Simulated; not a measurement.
# Si on Pb(110): change of the work function, part 2 of 3

Aim: the work function of Pb(110) at several coverages of Si (longbridge site), and the dipole that each adsorbate carries.

Plane-wave DFT, PBE, built-in PAW (the session's first sound run).

So far, work function, upper face (eV): step 2 (the clean slab) 3.70; step 3 (46 atoms, coverage 0.111 ML, cell 3x3) 3.84.

### Step 4. Adsorbate added, k-mesh 3×5×1, coverage 0.25 ML

System of this step: Si/Pb(110). The cell holds 21 atoms: 20 Pb and 1 Si. Its edges and angles: a = 9.900 Å, b = 7.000 Å, c = 26.013 Å, α = 90.0°, β = 90.0°, γ = 90.0°. Vacuum lies along c.

Another coverage, to see how the dipoles act on each other as their distance changes.

input.yaml

```yaml
crystal:
  lattice:
    - [9.9, 0.0, 0.0]
    - [0.0, 7.0003571338, 0.0]
    - [0.0, 0.0, 26.0131110766]
  atoms:
    - { symbol: Pb, position: [0.0, 0.0, 0.3459793784] }
    - { symbol: Pb, position: [0.25, 0.25, 0.4132565787] }
    - { symbol: Pb, position: [0.0, 0.0, 0.480711242] }
    - { symbol: Pb, position: [0.25, 0.25, 0.5528132275] }
    - { symbol: Pb, position: [0.0, 0.0, 0.6126836463] }
    - { symbol: Pb, position: [0.0, 0.5, 0.3459793784] }
    - { symbol: Pb, position: [0.25, 0.75, 0.4132565787] }
    - { symbol: Pb, position: [0.0, 0.5, 0.480711242] }
    - { symbol: Pb, position: [0.25, 0.75, 0.5528132275] }
    - { symbol: Pb, position: [0.0, 0.5, 0.6126836463] }
    - { symbol: Pb, position: [0.5, 0.0, 0.3459793784] }
    - { symbol: Pb, position: [0.75, 0.25, 0.4132565787] }
    - { symbol: Pb, position: [0.5, 0.0, 0.480711242] }
    - { symbol: Pb, position: [0.75, 0.25, 0.5528132275] }
    - { symbol: Pb, position: [0.5, 0.0, 0.6126836463] }
    - { symbol: Pb, position: [0.5, 0.5, 0.3459793784] }
    - { symbol: Pb, position: [0.75, 0.75, 0.4132565787] }
    - { symbol: Pb, position: [0.5, 0.5, 0.480711242] }
    - { symbol: Pb, position: [0.75, 0.75, 0.5528132275] }
    - { symbol: Pb, position: [0.5, 0.5, 0.6126836463] }
    - { symbol: Si, position: [0.25, 0.0, 0.6540206216] }
kpoints:
  mp_grid: { grid: [3, 5, 1] }
hamiltonian:
  xc: pbe
scf:
  occupations: { method: fermi_dirac, width: 0.1 }
  convergence: { dr2_threshold: 1.0e-08 }
efield:
  axis: 3
  dipole_correction: true
  ramp_position: 0.97
  ramp_width: 0.06
relax:
  f_tol: 0.02
  max_steps: 60
  constraints: [{ sites: [0, 1, 5, 6, 10, 11, 15, 16] }]
output:
  bader: true
  dos: { projected: true, e_range: [-8, 4] }
  write_potential: true
  write_density: true
  volumetric_format: npy
  elf: true
```

Launch:

```sh
$ dft run input.yaml --threads 4 --pin off --max-ram 12288MiB --backend cpu --events-out ev --progress --plain --runs-dir out
```

Elapsed: 6.3 min, on 4 threads of Arm Neoverse V1, shared host; peak memory 6.2 GiB.

Relaxation path:

```
step  energy less that of the first step (eV)  largest force component (eV/Å)
   1                                   0.0000                          0.3608
   2                                  -0.1250                          0.2093
   3                                  -0.1584                          0.0804
   4                                  -0.1568                          0.0649
   5                                  -0.1650                          0.0135
```

Relaxation step 4 was tried and not accepted.

Forces are held to the 4 operations that the run works with; a distortion that breaks them can't arise in this run.

The atoms that moved most (Å):

```
atom      dx      dy      dz  length
Pb15   0.159   0.000   0.192   0.249
 Pb5  -0.159   0.000   0.192   0.249
Pb19   0.000  -0.017  -0.168   0.169
Pb14   0.000   0.017  -0.168   0.169
 Pb9   0.000   0.003   0.147   0.147
 Pb4   0.000  -0.003   0.147   0.147
Pb20   0.101   0.000  -0.017   0.103
Pb10  -0.101   0.000  -0.017   0.103
```

The relaxed structure:

```xyz
21
Lattice="9.9000 0.0000 0.0000 0.0000 7.0004 0.0000 0.0000 0.0000 26.0131" Properties=species:S:1:pos:R:3
Pb    0.0000    0.0000    9.0000
Pb    2.4750    1.7501   10.7501
Pb    0.0491    0.0000   12.4657
Pb    2.4750    1.7471   14.5272
Pb   -0.1589    0.0000   16.1297
Pb    0.0000    3.5002    9.0000
Pb    2.4750    5.2503   10.7501
Pb    0.0277    3.5002   12.4959
Pb    2.4750    5.2532   14.5272
Pb   -0.1013    3.5002   15.9211
Pb    4.9500    0.0000    9.0000
Pb    7.4250    1.7501   10.7501
Pb    4.9009    0.0000   12.4657
Pb    7.4250    1.7668   14.2127
Pb    5.1089    0.0000   16.1297
Pb    4.9500    3.5002    9.0000
Pb    7.4250    5.2503   10.7501
Pb    4.9223    3.5002   12.4959
Pb    7.4250    5.2335   14.2127
Pb    5.0513    3.5002   15.9211
Si    2.4750    0.0000   16.9298
```

Numbers from this step:

| Quantity | Value |
| --- | --- |
| energy at zero smearing | -238759.6133 eV |
| work function, upper face | 3.967 eV |
| work function, lower face | 3.613 eV |
| dipole along the normal | -0.1353 e·Å |
| step between the vacuum levels | 0.3532 eV |

The density of states has structure finer than the step of the table below, so its rows give means over 0.25 eV, whole bins alone (the curve runs from -8 to 1.98 eV). Peaks (eV: height): -7.130: 32.5, -7.070: 36.6, -5.710: 32.4, -2.590: 36.1, -1.200: 37.0, 0.060: 33.3, 1.890: 34.8.

The density of states by energy, zero at the Fermi level; means over each step:

```
energy (eV)  density of states (states/eV a cell)
      -7.75                                  12.2
      -7.50                                  13.2
      -7.25                                  15.4
      -7.00                                  18.3
      -6.75                                  5.13
      -6.50                                     0
      -6.25                                     0
      -6.00                                     0
      -5.75                                  6.49
      -5.50                                     0
      -5.25                                     0
      -5.00                                     0
      -4.75                                     0
      -4.50                                     0
      -4.25                                     0
      -4.00                                     0
      -3.75                                 0.117
      -3.50                                  1.39
      -3.25                                  4.77
      -3.00                                  8.90
      -2.75                                  11.2
      -2.50                                  18.8
      -2.25                                  14.6
      -2.00                                  16.4
      -1.75                                  14.0
      -1.50                                  11.9
      -1.25                                  17.1
      -1.00                                  11.3
      -0.75                                  13.0
      -0.50                                  12.7
      -0.25                                  9.92
       0.00                                  11.7
       0.25                                  12.8
       0.50                                  12.5
       0.75                                  15.3
       1.00                                  12.6
       1.25                                  11.1
       1.50                                  13.3
       1.75                                  14.9
```

Projected DOS per atom over height of the atomic layer and energy from the Fermi level. Layers: Pb4 Pb4 Pb4 Pb4 Pb4 Si from below.

Ten even steps from '_' (0.00 states/eV) to '@' (1.15 states/eV), each cell a mean:
```
%%**++**##**
**======**==
%%++++==##==
%%--++--##%%
**::----==++
**====--++%%
**++====**##
++==--======
++##****++##
++****##++++
--++++**==**
..::::::....
____________
____________
____________
____________
________..##
________..@@
____________
++++++==::__
++##**##++..
**==--++++..
```
Columns: height of the atomic layer (Å) from 9 to 16.9 (not evenly spaced); rows upwards: energy from the Fermi level (eV) from -7.96 to 1.95.

Valence density in the ca plane at fractional y = 0.000, with atoms of Pb and Si within 0.2 Å of it. It is the smooth field of the valence electrons, not physical close to the nuclei.

Values in units of 1e0 e/Å³, 13 rows by 16 columns, each cell a mean:
```
3.6 1.5 0.1 1.5 3.1 0.3 0.3 4.3 2.5 0.1 0.0 0.0 0.0 0.0 0.0 0.0
0.3 0.2 0.1 0.2 0.3 0.1 0.1 0.5 0.3 0.0 0.0 0.0 0.0 0.0 0.0 0.0
0.0 0.1 0.1 0.1 0.1 0.1 0.1 0.1 0.0 0.0 0.0 0.0 0.0 0.0 0.0 0.0
0.0 0.1 0.1 0.1 0.1 0.1 0.1 0.1 0.0 0.0 0.0 0.0 0.0 0.0 0.0 0.0
0.2 0.1 0.1 0.1 0.2 0.1 0.1 0.3 0.2 0.0 0.0 0.0 0.0 0.0 0.0 0.0
2.3 1.0 0.1 1.0 1.9 0.2 0.2 3.1 1.8 0.1 0.0 0.0 0.0 0.0 0.0 0.0
6.0 2.4 0.2 2.7 5.8 0.4 0.3 4.7 2.7 0.1 0.0 0.0 0.0 0.0 0.0 0.0
1.2 0.6 0.1 0.7 1.4 0.2 0.1 0.7 0.5 0.1 0.0 0.0 0.0 0.0 0.0 0.0
0.1 0.1 0.1 0.1 0.1 0.1 0.1 0.2 0.4 0.2 0.0 0.0 0.0 0.0 0.0 0.0
0.0 0.1 0.1 0.1 0.0 0.1 0.1 0.2 0.2 0.3 0.0 0.0 0.0 0.0 0.0 0.0
0.1 0.1 0.1 0.1 0.1 0.1 0.1 0.2 0.4 0.2 0.0 0.0 0.0 0.0 0.0 0.0
0.6 0.3 0.1 0.4 0.7 0.1 0.1 0.4 0.4 0.1 0.0 0.0 0.0 0.0 0.0 0.0
5.1 2.0 0.2 2.5 5.2 0.3 0.2 3.5 2.1 0.1 0.0 0.0 0.0 0.0 0.0 0.0
```
Columns run along c (16.0 Å, from fractional 0.33 to 0.94 of the cell), rows up along a (9.9 Å). Atoms in or near the plane, at fractional coordinates: Pb at (0.35, 0.00), Pb at (0.48, 0.00), Pb at (0.62, 0.98), Pb at (0.35, 0.50), Pb at (0.48, 0.50), Pb at (0.62, 0.52), Si at (0.65, 0.25).

ELF in the ca plane at fractional y = 0.000, with atoms of Pb and Si within 0.2 Å of it. It is the smooth field of the valence electrons, not physical close to the nuclei.

Values, 13 rows by 16 columns, each cell a mean:
```
0.24 0.31 0.29 0.33 0.26 0.32 0.29 0.19 0.31 0.38 0.09 0.01 0.00 0.00 0.00 0.00
0.39 0.29 0.23 0.27 0.30 0.21 0.23 0.41 0.46 0.34 0.06 0.01 0.00 0.00 0.00 0.00
0.16 0.19 0.19 0.15 0.13 0.18 0.18 0.18 0.20 0.08 0.01 0.00 0.00 0.00 0.00 0.00
0.12 0.18 0.19 0.15 0.12 0.19 0.18 0.13 0.12 0.04 0.01 0.00 0.00 0.00 0.00 0.00
0.35 0.26 0.22 0.23 0.25 0.19 0.21 0.38 0.44 0.28 0.05 0.00 0.00 0.00 0.00 0.00
0.32 0.32 0.28 0.35 0.33 0.30 0.28 0.26 0.36 0.39 0.09 0.01 0.00 0.00 0.00 0.00
0.10 0.26 0.30 0.26 0.11 0.35 0.28 0.17 0.28 0.31 0.07 0.01 0.00 0.00 0.00 0.00
0.38 0.33 0.27 0.35 0.35 0.28 0.22 0.33 0.40 0.38 0.16 0.03 0.00 0.00 0.00 0.00
0.29 0.25 0.21 0.21 0.23 0.17 0.20 0.46 0.72 0.82 0.52 0.11 0.01 0.00 0.00 0.00
0.14 0.19 0.19 0.14 0.11 0.15 0.20 0.50 0.51 0.87 0.70 0.17 0.01 0.00 0.00 0.00
0.24 0.23 0.20 0.18 0.18 0.16 0.20 0.49 0.68 0.86 0.59 0.13 0.01 0.00 0.00 0.00
0.40 0.32 0.26 0.33 0.37 0.25 0.21 0.33 0.48 0.49 0.24 0.04 0.00 0.00 0.00 0.00
0.15 0.28 0.30 0.28 0.15 0.34 0.27 0.23 0.30 0.28 0.07 0.01 0.00 0.00 0.00 0.00
```
Columns run along c (16.0 Å, from fractional 0.33 to 0.94 of the cell), rows up along a (9.9 Å). Atoms in or near the plane, at fractional coordinates: Pb at (0.35, 0.00), Pb at (0.48, 0.00), Pb at (0.62, 0.98), Pb at (0.35, 0.50), Pb at (0.48, 0.50), Pb at (0.62, 0.52), Si at (0.65, 0.25).

Electrostatic potential energy in the ca plane at fractional y = 0.000, with atoms of Pb and Si within 0.2 Å of it. With pseudopotentials it is smooth inside the atoms' cores, unlike the true potential.

Ten even steps from '0' (-41 eV) to '9' (5 eV), each cell a mean:
```
01203899720201699971131068999999999999999999
30026899862125899983000379999999999999999999
87778999987778999997545789999999999999999999
99999999999999999999888999999999999999999999
99999999999999999999999999999999999999999999
99999999999999999999999999999999999999999999
99999999999999999999999999999999999999999999
99999999999999999999999999999999999999999999
88889999998889999998877899999999999999999999
64358999975457899986212589999999999999999999
10005899830003799971010169999999999999999999
03302898611310689860142058999999999999999999
01203899711211689972000279999999999999999999
30026899851004899987423689999999999999999999
87778999987668999999888889999999999999999999
99999999999999999999987668999999999999999999
99999999999999999999873015899999999999999999
99999999999999999999850002799999999999999999
99999999999999999999851003799999999999999999
99999999999999999999975347899999999999999999
88889999998889999999988889999999999999999999
64358999874237899998766889999999999999999999
10005899720102799985101489999999999999999999
03302898611420689971121068999999999999999999
```
Columns run along c (16.0 Å, from fractional 0.33 to 0.94 of the cell; values clipped at the 3rd and 97th percentile), rows up along a (9.9 Å). Atoms in or near the plane, at fractional coordinates: Pb at (0.35, 0.00), Pb at (0.48, 0.00), Pb at (0.62, 0.98), Pb at (0.35, 0.50), Pb at (0.48, 0.50), Pb at (0.62, 0.52), Si at (0.65, 0.25).

The relaxation took 5 steps and lowered the energy by 0.17 eV; the largest force on the free atoms ends at 0.013 eV/Å.

By hand: a sheet of dipoles makes a step −p/(ε₀A) in the electron's potential. With e/ε₀ = 180.95 V·Å, p = -0.1353 e·Å and A = 69.30 Å², that is −180.95 × (-0.1353) / 69.30 = +0.353 eV, and the two vacuum levels of the run differ by +0.353 eV.

The covered face has 3.97 eV, +0.27 eV against the clean one; the bare back face has moved by -0.06 eV, a measure of how thin the slab is.

### Step 5. The covered slab, k-mesh 3×5×1, coverage 0.5 ML

System of this step: Si/Pb(110). The cell holds 22 atoms: 20 Pb and 2 Si. Cell: a = 9.900 Å, b = 7.000 Å, c = 26.013 Å, α = 90.0°, β = 90.0°, γ = 90.0°. Vacuum lies along c.

input.yaml, as its differences from that of step 4:

```diff
@@ -27,2 +27,3 @@
     - { symbol: Si, position: [0.25, 0.0, 0.6540206216] }
+    - { symbol: Si, position: [0.75, 0.5, 0.6540206216] }
 kpoints:
@@ -49,2 +50 @@
   volumetric_format: npy
-  elf: true
```

It took 5 min on 4 threads; peak memory 6.2 GiB.

Step by step:

```
step  energy less that of the first step (eV)  largest force component (eV/Å)
   1                                   0.0000                          0.2890
   2                                  -0.2276                          0.1869
   3                                  -0.2758                          0.0701
   4                                  -0.2801                          0.0137
```

The run keeps the 8 symmetry operations that it works with, so distortions that break them were not tested.

The atoms that moved most (Å):

```
atom      dx      dy     dz  length
Pb15   0.166   0.000  0.274   0.320
 Pb5  -0.166   0.000  0.274   0.320
Pb10   0.166   0.000  0.274   0.320
Pb20  -0.166   0.000  0.274   0.320
Pb19   0.000  -0.093  0.054   0.108
Pb14   0.000   0.093  0.054   0.108
 Pb9   0.000   0.093  0.054   0.108
 Pb4   0.000  -0.093  0.054   0.108
```

Final coordinates:

```cif
data_structure
_symmetry_space_group_name_H-M 'P 1'
_symmetry_Int_Tables_number 1
_cell_length_a 9.9000
_cell_length_b 7.0004
_cell_length_c 26.0131
_cell_angle_alpha 90.000
_cell_angle_beta 90.000
_cell_angle_gamma 90.000
_cell_volume 1802.80
loop_
_atom_site_label
_atom_site_type_symbol
_atom_site_fract_x
_atom_site_fract_y
_atom_site_fract_z
_atom_site_occupancy
Pb1 Pb 0.00000 0.00000 0.34598 1
Pb2 Pb 0.25000 0.25000 0.41326 1
Pb3 Pb 0.99989 0.00000 0.48063 1
Pb4 Pb 0.25000 0.23672 0.55489 1
Pb5 Pb 0.98322 0.00000 0.62321 1
Pb6 Pb 0.00000 0.50000 0.34598 1
Pb7 Pb 0.25000 0.75000 0.41326 1
Pb8 Pb 0.00011 0.50000 0.48063 1
Pb9 Pb 0.25000 0.76328 0.55489 1
Pb10 Pb 0.01678 0.50000 0.62321 1
Pb11 Pb 0.50000 0.00000 0.34598 1
Pb12 Pb 0.75000 0.25000 0.41326 1
Pb13 Pb 0.50011 0.00000 0.48063 1
Pb14 Pb 0.75000 0.26328 0.55489 1
Pb15 Pb 0.51678 0.00000 0.62321 1
Pb16 Pb 0.50000 0.50000 0.34598 1
Pb17 Pb 0.75000 0.75000 0.41326 1
Pb18 Pb 0.49989 0.50000 0.48063 1
Pb19 Pb 0.75000 0.73672 0.55489 1
Pb20 Pb 0.48322 0.50000 0.62321 1
Si21 Si 0.25000 0.00000 0.65153 1
Si22 Si 0.75000 0.50000 0.65153 1
```

The relaxation took 4 steps and lowered the energy by 0.28 eV; the largest force on the free atoms ends at 0.014 eV/Å.

The covered face has 4.19 eV, +0.49 eV against the clean one; the bare back face has moved by -0.02 eV, a measure of how thin the slab is.

### Step 6. The covered slab, k-mesh 6×9×1, coverage 1 ML

System of this step: Si/Pb(110). The cell holds 6 atoms: 5 Pb and 1 Si. Cell: a = 4.950 Å, b = 3.500 Å, c = 26.013 Å, α = 90.0°, β = 90.0°, γ = 90.0°. Vacuum lies along c.

input.yaml, the sections that differ from step 5:

```yaml
crystal:
  lattice:
    - [4.95, 0.0, 0.0]
    - [0.0, 3.5001785669, 0.0]
    - [0.0, 0.0, 26.0131110766]
  atoms:
    - { symbol: Pb, position: [0.0, 0.0, 0.3459793784] }
    - { symbol: Pb, position: [0.5, 0.5, 0.4132565787] }
    - { symbol: Pb, position: [0.0, 0.0, 0.480711242] }
    - { symbol: Pb, position: [0.5, 0.5, 0.5528132275] }
    - { symbol: Pb, position: [0.0, 0.0, 0.6126836463] }
    - { symbol: Si, position: [0.5, 0.0, 0.6540206216] }
kpoints:
  mp_grid: { grid: [6, 9, 1] }
relax:
  f_tol: 0.02
  max_steps: 60
  constraints: [{ sites: [0, 1] }]
output:
  bader: true
  write_potential: true
  write_density: true
  volumetric_format: npy
# hamiltonian, scf, efield: as in step 5
```

It took 48 s on 4 threads; peak memory 0.95 GiB; 3.1 min of CPU time.

Relaxation path:

```
step  energy less that of the first step (eV)  largest force component (eV/Å)
   1                                   0.0000                          0.3512
   2                                  -0.0512                          0.1430
   3                                  -0.0614                          0.0268
   4                                  -0.0619                          0.0087
```

The run keeps the 4 symmetry operations that it works with, so distortions that break them were not tested.

The atoms that moved most (Å):

```
atom     dx     dy     dz  length
 Si6  0.000  0.000  0.348   0.348
 Pb5  0.000  0.000  0.230   0.230
 Pb4  0.000  0.000  0.125   0.125
 Pb3  0.000  0.000  0.040   0.040
```

The relaxation took 4 steps and lowered the energy by 0.062 eV; the largest force on the free atoms ends at 0.0087 eV/Å.

The covered face has 4.48 eV, +0.78 eV against the clean one; the bare back face has moved by +0.03 eV, a measure of how thin the slab is.

### Step 7. Work function against coverage

This step: plane-wave DFT, PBE, built-in PAW; work function against coverage.

The runs are now put side by side.

Numbers from this step:

* work function of the clean face: 3.698 eV
* largest change of the work function: 0.7793 eV

Table of work function of the covered face by coverage:

```
coverage (adsorbates/nm²)  work function of the covered face (eV)
                     0.00                                    3.70
                     0.64                                    3.84
                     1.44                                    3.97
                     2.89                                    4.19
                     5.77                                    4.48
```

The dipole per adsorbate comes from the change of the cell's dipole. Coverage, by row:

```
coverage (1/nm²)  coverage (ML)  work function (eV)  change (eV)  dipole per adsorbate, positive end outwards (debye)  mean height of the added atoms over the highest substrate atom (Å)
          0.6412         0.1111               3.841       0.1431                                               -0.673                                                              0.8339
           1.443           0.25               3.967       0.2685                                                 -0.6                                                                 0.8
           2.886            0.5               4.191       0.4924                                               -0.474                                                              0.7367
           5.772              1               4.477       0.7793                                               -0.346                                                               1.194
```

[end of part 2 of 3]

[Logs are printed without paths, hosts, clocks, repeated set-up lines and the standing remarks that a program may print on its own settings, such as how far it seeks lower states.]

[Hosts, paths, dates, database ids (printed as entryN), source tags and the programs' standing remarks are cut or masked in the printed files.]

[Maps of the electrostatic potential energy from the program leave out the sawtooth potential of an applied field or a dipole correction, so their vacuum need not be flat; planar profiles and work functions include it.]

[The density of states shown here was stored with 400 of the rows of the run's finer table, so its peaks can read low, often by over a quarter, or be missed, and its means over a window can be off by a tenth or more.]
